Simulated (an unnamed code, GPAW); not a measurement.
**cyclohexane-1,4-dithiol between two Pt chains: relaxation, then transmission at several levels**

Aim: the conductance of cyclohexane-1,4-dithiol between two Pt chains after relaxation, and whether geometry, basis or functional moves it most.

Calculated with GPAW 26.7.0 and the unnamed code; unnamed-code plane waves; relaxation of the junction with the lead ends held, in the first sound run; inputs show where later runs differ.

Most raw output is cut from this account.

### Step 1. The structure

The cell holds 34 atoms: 16 Pt, 2 S, 10 H and 6 C. Its edges and angles: a = 12.711 Å, b = 13.438 Å, c = 44.092 Å, α = 90.0°, β = 90.0°, γ = 90.0°. Regions: left lead, 8 atoms (8 Pt); channel, 18 atoms (2 S, 10 H and 6 C); right lead, 8 atoms (8 Pt). Vacuum lies along a and b. The structure is stacked along c, and the current runs across the ab planes.

### Step 2. Relaxation

Transmission follows bond lengths closely, so the atoms between the held lead ends are relaxed first, from a slightly shaken start that lets symmetry break.

Input file input.yaml:

```yaml
crystal:
  lattice:
    - [12.7108962679, 0.0, 0.0]
    - [0.0, 13.4379377269, 0.0]
    - [0.0, 0.0, 44.0921795573]
  atoms:
    - { symbol: Pt, position: [0.5, 0.5, 0.0272157106] }
    - { symbol: Pt, position: [0.5, 0.5, 0.0816471319] }
    - { symbol: Pt, position: [0.5, 0.5, 0.1360785532] }
    - { symbol: Pt, position: [0.5, 0.5, 0.1905099744] }
    - { symbol: Pt, position: [0.5, 0.5, 0.2449413957] }
    - { symbol: Pt, position: [0.5, 0.5, 0.299372817] }
    - { symbol: Pt, position: [0.4999057706, 0.4971921211, 0.355555585] }
    - { symbol: Pt, position: [0.5011371298, 0.5014367085, 0.4080941877] }
[... 22 atom lines left out ...]
    - { symbol: Pt, position: [0.5, 0.5, 0.8094900256] }
    - { symbol: Pt, position: [0.5, 0.5, 0.8639214468] }
    - { symbol: Pt, position: [0.5, 0.5, 0.9183528681] }
    - { symbol: Pt, position: [0.5, 0.5, 0.9727842894] }
kpoints:
  mp_grid: { grid: [1, 1, 2] }
hamiltonian:
  xc: pbe
scf:
  occupations: { method: fermi_dirac, width: 0.1 }
relax:
  f_tol: 0.03
  max_steps: 80
  constraints: [{ sites: [0, 1, 2, 3, 4, 5, 28, 29, 30, 31, 32, 33] }]
```

On the command line:

```bash
$ dft run input.yaml --threads 4 --pin off --max-ram 8192MiB --backend cpu --events-out ev --progress --plain --runs-dir out
```

It took 44 min on 4 threads of Arm Neoverse V2, shared host; peak memory 7.1 GiB; 2.8 h of CPU time.

Step by step (22 of 42):

```tsv
step	energy less that of the first step (eV)	largest force component (eV/Å)
1	0.0000	2.8003
3	-1.2396	0.3749
5	-1.5059	0.3510
7	-1.7684	0.3097
9	-2.0030	0.1917
11	-2.1302	0.1648
13	-2.1799	0.1656
15	-2.2236	0.2968
17	-2.2919	0.2513
19	-2.3403	0.1782
21	-2.3805	0.2000
22	-2.3969	0.1753
24	-2.4205	0.1142
26	-2.4325	0.1199
28	-2.4419	0.0781
30	-2.4452	0.0283
32	-2.4486	0.0256
34	-2.4498	0.0224
36	-2.4516	0.0806
38	-2.4540	0.0517
40	-2.4554	0.0459
42	-2.4563	0.0203
```

The atoms that moved most (Å):

```tsv
atom	dx	dy	dz	length
H10	1.741	3.041	0.347	3.521
H11	2.443	1.859	1.174	3.287
S9	1.779	2.061	0.530	2.774
C14	1.689	2.080	0.486	2.723
H19	1.748	1.995	0.570	2.713
H22	1.829	-0.105	1.113	2.143
C18	1.278	1.623	0.287	2.086
H20	0.652	1.935	-0.345	2.071
```

This step gave:

```
free energy         : -203799.1747 eV
smearing term TS    : 1.079 eV
symmetry operations : 1
```

The relaxation lowered the energy of the cell by 2.46 eV.

### Step 3. Plane waves, PBE

A plane-wave run comes first: its basis does not favour the atoms, so it serves as the reference for the orbital bases.

This step: unnamed-code plane waves; Landauer transmission by layers, zero bias (unnamed code).

Input file input.yaml:

```yaml
crystal:
  lattice:
    - [12.7108962679, 0.0, 0.0]
    - [0.0, 13.4379377269, 0.0]
    - [0.0, 0.0, 44.0921795573]
  atoms:
    - { symbol: Pt, position: [0.5, 0.5, 0.0272157106] }
    - { symbol: Pt, position: [0.5, 0.5, 0.0816471319] }
    - { symbol: Pt, position: [0.5, 0.5, 0.1360785532] }
    - { symbol: Pt, position: [0.5, 0.5, 0.1905099744] }
    - { symbol: Pt, position: [0.5, 0.5, 0.2449413957] }
    - { symbol: Pt, position: [0.5, 0.5, 0.299372817] }
    - { symbol: Pt, position: [0.5876004, 0.43858762, 0.3431906217] }
    - { symbol: Pt, position: [0.5650762065, 0.5088204564, 0.3929023705] }
[... 22 atom lines left out ...]
    - { symbol: Pt, position: [0.5, 0.5, 0.8094900256] }
    - { symbol: Pt, position: [0.5, 0.5, 0.8639214468] }
    - { symbol: Pt, position: [0.5, 0.5, 0.9183528681] }
    - { symbol: Pt, position: [0.5, 0.5, 0.9727842894] }
kpoints:
  mp_grid: { grid: [1, 1, 2] }
hamiltonian:
  xc: pbe
scf:
  occupations: { method: fermi_dirac, width: 0.1 }
output:
  transmission:
    leads: [[0, 1]]
    e_range: [-2, 2]
    de: 0.025
    kmesh: [1, 1]
    reduced_basis: true
  write_potential: true
  write_density: true
  volumetric_format: npy
```

The job ended after 6.5 min (4 threads; peak memory 7.3 GiB).

The run ended with an error after its SCF cycle had converged; no result of it is taken.

The program's message: “Error: transmission: the layers need 9.46 GiB and 6.86 GiB are left: raise the memory limit; a lower cutoff, a narrower range of energies or a smaller cross-section takes less, and so, most of all in …”

### Step 4. GPAW, dzp

The script solves lead and junction separately, takes H and S in the orbital basis, and joins semi-infinite leads through their self-energies; the dzp basis is the working standard.

This step: GPAW LCAO, PAW setups; Landauer transmission from Green's functions with principal layers (ASE), zero bias (GPAW 26.7.0).

Input file run.py:

```python
import json
import numpy as np
from ase import Atoms
from ase.transport.calculators import TransportCalculator
from gpaw import GPAW, FermiDirac
from gpaw.lcao.tools import get_lcao_hamiltonian
from scipy.linalg import eigh

# The junction with lead layers at both ends, along the third cell vector
device = Atoms(
    ['Pt', 'Pt', 'Pt', 'Pt', 'Pt', 'Pt', 'Pt', 'Pt', 'S', 'H', 'H', 'C', 'H', 'C', 'H', 'H', 'C', 'C', 'H', 'H', 'C', 'H', 'C', 'H', 'H', 'S', 'Pt', 'Pt', 'Pt', 'Pt', 'Pt', 'Pt', 'Pt', 'Pt'],
    positions=[
        [6.35545, 6.71897, 1.20000],
        [6.35545, 6.71897, 3.60000],
        [6.35545, 6.71897, 6.00000],
        [6.35545, 6.71897, 8.40000],
        [6.35545, 6.71897, 10.80000],
        [6.35545, 6.71897, 13.20000],
        [7.46893, 5.89371, 15.13202],
        [7.18263, 6.83750, 17.32392],
        [8.14655, 6.54305, 19.22252],
        [5.54025, 7.36432, 20.54159],
        [6.93736, 7.75608, 21.55104],
        [7.08073, 5.83105, 20.57992],
        [6.41677, 5.08648, 20.11679],
        [6.26085, 6.93784, 21.25379],
        [8.78911, 5.89581, 21.90040],
        [8.56140, 4.32922, 21.11683],
        [8.02453, 5.16377, 21.58974],
        [5.50856, 6.42071, 22.49957],
        [4.96586, 7.25195, 22.97137],
        [4.75174, 5.68076, 22.18867],
        [7.27303, 4.65154, 22.83528],
        [7.12934, 6.52010, 23.95232],
        [6.46487, 5.76570, 23.50931],
        [6.58593, 3.84007, 22.54280],
        [7.99257, 4.21723, 23.54350],
        [5.42077, 5.03863, 24.87398],
        [5.63547, 5.97130, 26.79825],
        [6.27633, 5.27164, 29.00292],
        [6.35545, 6.71897, 30.89218],
        [6.35545, 6.71897, 33.29218],
        [6.35545, 6.71897, 35.69218],
        [6.35545, 6.71897, 38.09218],
        [6.35545, 6.71897, 40.49218],
        [6.35545, 6.71897, 42.89218]],
    cell=[[12.7109, 0.0, 0.0], [0.0, 13.43794, 0.0], [0.0, 0.0, 44.09218]],
    pbc=True)

# One principal layer of the lead: the first 5 atoms of the device
lead = Atoms(
    ['Pt', 'Pt', 'Pt', 'Pt', 'Pt'],
    positions=[
        [6.35545, 6.71897, 1.20000],
        [6.35545, 6.71897, 3.60000],
        [6.35545, 6.71897, 6.00000],
        [6.35545, 6.71897, 8.40000],
        [6.35545, 6.71897, 10.80000]],
    cell=[[12.7109, 0.0, 0.0], [0.0, 13.43794, 0.0], [0.0, 0.0, 12.0]],
    pbc=True)

settings = dict(mode='lcao', basis='dzp', xc='PBE', h=0.2,
                occupations=FermiDirac(0.1), maxiter=250,
                mixer=dict(beta=0.1, nmaxold=8, weight=100.0),
                convergence=dict(density=0.0001))
energies = np.arange(-2, 2 + 1e-9, 0.025)
eta = 0.0001
n1, n2 = 1, 1
# k and -k transmit alike, so half of the mesh across the current serves
mesh = [(i, j) for i in range(n1) for j in range(n2) if (i, j) <= (-i % n1, -j % n2)]
weights = np.array([1 if (i, j) == (-i % n1, -j % n2) else 2 for i, j in mesh]) / (n1 * n2)

# [... helper functions left out ...]
fermi_lead = ground_state(lead, (1, 1, 10), 'lead.txt')
fermi_device = ground_state(device, (1, 1, 2), 'device.txt')
# [... loop over the mesh left out, but for ...]
        # Shift the lead onto the potential of the device's first layer
        shift = ((H[:, 0, 0] - H0[:, 0, 0]) / S0[0, 0]).real.mean()
# [...]
kT = 8.617333e-5 * 300
bias = [0.1, 0.2, 0.5, 1.0, 1.5, 2.0]
# [... integrals and printing left out ...]
```

On the command line:

```bash
$ OMP_NUM_THREADS=1 OPENBLAS_NUM_THREADS=1 python run.py
```

Numbers from this step:

* conductance: 0.1282 G₀
* largest coupling past the next principal layer: 8.09e-6 eV
* largest misfit of the first principal layer: 0.09746 eV
* shift that aligns the lead: -0.01609 eV
* basis functions of the junction: 586
* basis functions of a principal layer: 135
* transmission at the Fermi level (one spin): 0.1327

One spin. Table of transmission, zone mean by energy, zero at the Fermi level:

```tsv
energy (eV)	transmission, zone mean
-2.000	0.0311
-1.800	0.0455
-1.625	0.359
-1.600	0.202
-1.400	0.0150
-1.200	0.0217
-1.050	0.606
-1.000	0.277
-0.800	0.0640
-0.600	0.0727
-0.400	0.0834
-0.200	0.0759
0.000	0.133
0.200	0.0628
0.400	0.00444
0.600	4.3e-4
0.800	4.1e-4
1.000	2.7e-4
1.200	1.6e-4
1.400	1.1e-4
1.600	8.2e-5
1.800	7.0e-5
2.000	6.7e-5
```

Not self-consistent under bias; the bias window is split evenly. Table of current through one cell, from the zero-bias transmission by bias:

```tsv
bias (V)	current through one cell, from the zero-bias transmission (μA)
0.100	0.981
0.200	1.89
0.500	3.72
1.000	5.30
1.500	6.69
2.000	8.96
```

The transmission of the three most open eigenchannels by energy, zero at the Fermi level:

```tsv
energy (eV)	channel 1	channel 2	channel 3
-2.000	0.0259	0.00511	1.4e-6
-1.900	0.0245	0.00737	1.9e-6
-1.800	0.0388	0.00675	3.1e-6
-1.700	0.119	0.00377	8.4e-6
-1.600	0.195	0.00673	1.4e-5
-1.500	0.0696	0.00707	9.5e-5
-1.400	0.0104	0.00441	1.3e-4
-1.300	0.00842	9.6e-4	1.4e-5
-1.200	0.0190	0.00265	1.3e-5
-1.100	0.263	0.00196	1.8e-5
-1.000	0.273	0.00428	4.6e-5
-0.900	0.0767	0.00719	1.1e-4
-0.800	0.0543	0.00959	1.3e-4
-0.700	0.0593	0.0116	1.3e-4
-0.600	0.0605	0.0121	1.4e-4
-0.500	0.0586	0.0131	1.8e-4
-0.400	0.0774	0.00578	1.6e-4
-0.300	0.0492	0.00572	9.1e-5
-0.200	0.0576	0.0183	6.7e-8
-0.100	0.105	0.00389	3.1e-7
0.000	0.132	5.1e-4	4.0e-7
0.100	0.116	1.3e-4	3.1e-7
0.200	0.0627	4.6e-5	1.8e-7
0.300	0.0308	2.1e-5	3.0e-11
0.400	0.00443	1.2e-5	4.7e-9
0.500	0.00113	6.8e-6	6.8e-9
0.600	4.3e-4	3.9e-6	5.2e-9
0.700	2.3e-4	7.4e-7	8.9e-10
0.800	4.1e-4	3.2e-12	0
0.900	3.5e-4	5.0e-12	0
1.000	2.7e-4	6.1e-12	0
1.100	2.0e-4	6.7e-12	0
1.200	1.6e-4	7.1e-12	0
1.300	1.3e-4	7.4e-12	0
1.400	1.1e-4	7.6e-12	0
1.500	9.2e-5	8.0e-12	0
1.600	8.2e-5	8.5e-12	0
1.700	7.5e-5	9.2e-12	0
1.800	7.0e-5	1.0e-11	0
1.900	6.8e-5	1.1e-11	0
2.000	6.7e-5	1.3e-11	0
```

Couplings past the next layer reach 8.1e-6 eV, small enough to drop; the matrix elements of the cell's first layer differ from the bulk lead's by up to 0.097 eV. That layer keeps its own values in the calculation, and only beyond it is the lead taken as perfect. The Fermi levels of lead and junction count from different zeros of potential, one for each periodic cell; with both set to zero, the small remaining shift is what aligns them. Without spin-orbit coupling, which is large for these atoms, channel counts and T are those of the scalar-relativistic bands. By hand: G = 0.1282 × 77.48 μS = 9.93 μS, a resistance of 101 kΩ; at 0.1 V a linear junction would pass 0.993 μA, and the integral over the bias window gives 0.981 μA.

### Step 5. Single-zeta polarised basis

The second zeta is dropped, the polarisation orbitals stay.

run.py: that of step 4 with these lines changed.

```diff
@@ -61,3 +61,3 @@
 
-settings = dict(mode='lcao', basis='dzp', xc='PBE', h=0.2,
+settings = dict(mode='lcao', basis='szp(dzp)', xc='PBE', h=0.2,
                 occupations=FermiDirac(0.1), maxiter=250,
```

This step gave:

```yaml
conductance: 0.1341 G₀
largest_coupling_past_the_next_principal_layer: 8.13e-6 eV
largest_misfit_of_the_first_principal_layer: 0.09644 eV
shift_that_aligns_the_lead: -0.01823 eV
basis_functions_of_the_junction: 352
basis_functions_of_a_principal_layer: 75
transmission_at_the_fermi_level_one_spin: 0.1404
```

One spin. The transmission, zone mean by energy, zero at the Fermi level:

```tsv
energy (eV)	transmission, zone mean
-2.000	0.0273
-1.900	0.0333
-1.800	0.0507
-1.700	0.106
-1.600	0.254
-1.575	0.270
-1.500	0.0170
-1.400	0.0165
-1.300	0.00639
-1.200	0.0187
-1.100	0.273
-1.075	0.402
-1.000	0.0676
-0.900	0.0239
-0.800	0.0255
-0.700	0.0354
-0.600	0.0459
-0.500	0.0529
-0.400	0.0768
-0.300	0.0375
-0.200	0.0478
-0.100	0.110
0.000	0.140
0.100	0.115
0.200	0.0526
0.300	0.0194
0.400	0.00245
0.500	5.6e-4
0.600	1.7e-4
0.700	1.2e-4
0.800	9.4e-5
0.900	6.6e-5
1.000	5.0e-5
1.100	4.0e-5
1.200	3.4e-5
1.300	3.0e-5
1.400	2.7e-5
1.500	2.5e-5
1.600	2.4e-5
1.700	2.3e-5
1.800	2.2e-5
1.900	2.2e-5
2.000	2.3e-5
```

Not self-consistent under bias; the bias window is split evenly. Table of current through one cell, from the zero-bias transmission by bias:

```tsv
bias (V)	current through one cell, from the zero-bias transmission (μA)
0.100	1.02
0.200	1.94
0.500	3.53
1.000	4.80
1.500	5.64
2.000	6.38
```

The transmission of the three most open eigenchannels by energy, zero at the Fermi level:

```tsv
energy (eV)	channel 1	channel 2	channel 3
-2.000	0.0199	0.00740	3.4e-7
-1.800	0.0463	0.00437	9.4e-7
-1.600	0.251	0.00237	5.4e-6
-1.400	0.0140	0.00255	2.0e-5
-1.200	0.0165	0.00216	7.0e-6
-1.000	0.0649	0.00273	1.6e-5
-0.800	0.0211	0.00437	6.7e-5
-0.600	0.0417	0.00420	5.8e-5
-0.400	0.0750	0.00172	2.8e-5
-0.200	0.0436	0.00424	1.1e-5
0.000	0.140	4.3e-5	1.0e-6
0.200	0.0525	4.0e-6	7.7e-7
0.400	0.00245	1.1e-6	2.2e-7
0.600	1.7e-4	4.4e-7	1.1e-7
0.800	9.4e-5	0	0
1.000	5.0e-5	1.9e-12	0
1.200	3.4e-5	2.5e-12	0
```

The conductance, 0.134 G₀, lies 4.6 % above that of the dzp run.

### Step 6. Minimal basis

One function for each valence shell of the setup, as for a first survey of a large system.

run.py: that of step 5 with these lines changed.

```diff
@@ -61,3 +61,3 @@
 
-settings = dict(mode='lcao', basis='szp(dzp)', xc='PBE', h=0.2,
+settings = dict(mode='lcao', basis='sz(dzp)', xc='PBE', h=0.2,
                 occupations=FermiDirac(0.1), maxiter=250,
```

This step gave:

```yaml
conductance: 0.08217 G₀
largest_coupling_past_the_next_principal_layer: 8.11e-6 eV
largest_misfit_of_the_first_principal_layer: 0.08002 eV
shift_that_aligns_the_lead: -0.01382 eV
basis_functions_of_the_junction: 234
basis_functions_of_a_principal_layer: 60
transmission_at_the_fermi_level_one_spin: 0.08590
```

The conductance, 0.0822 G₀, lies 36 % below that of the dzp run.

### Step 7. revPBE in the dzp basis: xc = "revPBE"

Back in the dzp basis, the functional changes from PBE to revPBE, to set the spread between functionals beside that between bases.

run.py: that of step 6 with these lines changed.

```diff
@@ -61,3 +61,3 @@
 
-settings = dict(mode='lcao', basis='sz(dzp)', xc='PBE', h=0.2,
+settings = dict(mode='lcao', basis='dzp', xc='revPBE', h=0.2,
                 occupations=FermiDirac(0.1), maxiter=250,
```

Numbers from this step:

* conductance: 0.1224 G₀
* largest coupling past the next principal layer: 8.03e-6 eV
* largest misfit of the first principal layer: 0.09541 eV
* shift that aligns the lead: -0.01575 eV
* basis functions of the junction: 586
* basis functions of a principal layer: 135
* transmission at the Fermi level (one spin): 0.1265

The conductance, 0.122 G₀, lies 4.5 % below that of the dzp run.

### Step 8. The structure as built: geometry = "as built"

The dzp basis with PBE on the structure as first built shows what the relaxation was worth.

run.py: that of step 7 with these lines changed.

```diff
@@ -18,24 +18,24 @@
         [6.35545, 6.71897, 13.20000],
-        [7.46893, 5.89371, 15.13202],
-        [7.18263, 6.83750, 17.32392],
-        [8.14655, 6.54305, 19.22252],
-        [5.54025, 7.36432, 20.54159],
-        [6.93736, 7.75608, 21.55104],
-        [7.08073, 5.83105, 20.57992],
-        [6.41677, 5.08648, 20.11679],
-        [6.26085, 6.93784, 21.25379],
-        [8.78911, 5.89581, 21.90040],
-        [8.56140, 4.32922, 21.11683],
-        [8.02453, 5.16377, 21.58974],
-        [5.50856, 6.42071, 22.49957],
-        [4.96586, 7.25195, 22.97137],
-        [4.75174, 5.68076, 22.18867],
-        [7.27303, 4.65154, 22.83528],
-        [7.12934, 6.52010, 23.95232],
-        [6.46487, 5.76570, 23.50931],
-        [6.58593, 3.84007, 22.54280],
-        [7.99257, 4.21723, 23.54350],
-        [5.42077, 5.03863, 24.87398],
-        [5.63547, 5.97130, 26.79825],
-        [6.27633, 5.27164, 29.00292],
+        [6.35545, 6.71897, 15.60000],
+        [6.35545, 6.71897, 18.00000],
+        [6.36628, 4.47145, 18.68633],
+        [3.81728, 4.30482, 20.17965],
+        [4.49822, 5.91828, 20.40361],
+        [5.97151, 4.31924, 20.46064],
+        [5.98788, 3.25000, 20.70301],
+        [4.57143, 4.87447, 20.73664],
+        [7.11026, 6.09270, 20.99828],
+        [8.01915, 4.58541, 21.13647],
+        [7.03325, 5.03889, 21.29727],
+        [4.23606, 4.81195, 22.22910],
+        [3.25000, 5.26526, 22.38969],
+        [4.15905, 3.75801, 22.52787],
+        [6.69775, 4.97666, 22.78969],
+        [5.27959, 6.60129, 22.82804],
+        [5.29741, 5.53120, 23.06656],
+        [6.77111, 3.93299, 23.12329],
+        [7.45216, 5.54649, 23.34616],
+        [4.90028, 5.36520, 24.83826],
+        [6.35545, 6.71897, 26.09218],
+        [6.35545, 6.71897, 28.49218],
         [6.35545, 6.71897, 30.89218],
@@ -61,3 +61,3 @@
 
-settings = dict(mode='lcao', basis='dzp', xc='revPBE', h=0.2,
+settings = dict(mode='lcao', basis='dzp', xc='PBE', h=0.2,
                 occupations=FermiDirac(0.1), maxiter=250,
```

This step gave:

| Item | Value |
| --- | --- |
| conductance | 0.05657 G₀ |
| thermopower | 138.6 μV/K |
| largest coupling past the next principal layer | 8.09e-6 eV |
| largest misfit of the first principal layer | 0.1369 eV |
| shift that aligns the lead | -0.002731 eV |
| transmission at the Fermi level (one spin) | 0.03867 |

The conductance, 0.0566 G₀, lies 56 % below that of the dzp run.

### Step 9. All levels side by side

Results by setting:

```tsv
no.	run	conductance (G₀)
1	dzp	0.1282
2	szp	0.1341
3	sz	0.08217
4	dzp revPBE	0.1224
5	asbuilt	0.05657
```

### Step 10. The levels side by side

The curves are compared point by point over the common energies.

This step: comparison of transmission over codes, levels and geometry (GPAW 26.7.0).

Ladder, by row:

```tsv
step	code	T at the Fermi level (sum over the listed spins)	conductance (G0)	r.m.s. T(E) from the first
dzp	GPAW	0.1327	0.1282	0
szp	GPAW	0.1404	0.1341	0.05038
sz	GPAW	0.0859	0.08217	0.06922
dzp-revPBE	GPAW	0.1265	0.1224	0.01745
asbuilt	GPAW	0.03867	0.05657	0.1747
```

Transmission, zone mean, sum over the listed spins against energy, zero at the Fermi level:

```tsv
energy (eV)	dzp	szp	sz	dzp-revPBE	asbuilt
-2.000	0.0311	0.0273	0.0305	0.0313	0.361
-1.800	0.0455	0.0507	0.0744	0.0436	0.333
-1.650	0.269	0.169	0.192	0.231	0.187
-1.625	0.359	0.212	0.183	0.331	0.173
-1.600	0.202	0.254	0.134	0.292	0.164
-1.575	0.111	0.270	0.0598	0.0510	0.198
-1.400	0.0150	0.0165	0.00772	0.0141	0.0607
-1.200	0.0217	0.0187	0.00539	0.0261	0.0308
-1.075	0.562	0.402	0.0430	0.647	0.0240
-1.050	0.606	0.282	0.116	0.582	0.0230
-1.000	0.277	0.0676	0.224	0.230	0.0210
-0.800	0.0640	0.0255	0.0319	0.0606	0.0204
-0.600	0.0727	0.0459	0.0389	0.0712	0.0327
-0.400	0.0834	0.0768	0.0494	0.0814	0.0554
-0.200	0.0759	0.0478	0.0386	0.0750	0.898
0.000	0.133	0.140	0.0859	0.126	0.0387
0.200	0.0628	0.0526	0.0335	0.0603	0.00700
0.400	0.00444	0.00245	0.00153	0.00431	0.00296
0.600	4.3e-4	1.7e-4	1.5e-4	4.4e-4	0.00154
0.800	4.1e-4	9.4e-5	1.6e-4	4.3e-4	5.0e-4
1.000	2.7e-4	5.0e-5	1.2e-4	2.9e-4	2.0e-4
1.200	1.6e-4	3.4e-5	8.8e-5	1.7e-4	1.8e-5
1.400	1.1e-4	2.7e-5	7.0e-5	1.1e-4	1.4e-6
1.600	8.2e-5	2.4e-5	6.1e-5	8.7e-5	0
1.800	7.0e-5	2.2e-5	5.8e-5	7.3e-5	3.2e-5
2.000	6.7e-5	2.3e-5	6.1e-5	6.8e-5	2.1e-4
```

(Continued in part 2 of 2.)

[Logs are printed without paths, hosts, clocks, repeated set-up lines and the standing remarks that a program may print on its own settings, such as how far it seeks lower states.]

[Hosts, paths, dates, database ids (printed as entryN), source tags and the programs' standing remarks are cut or masked in the printed files.]
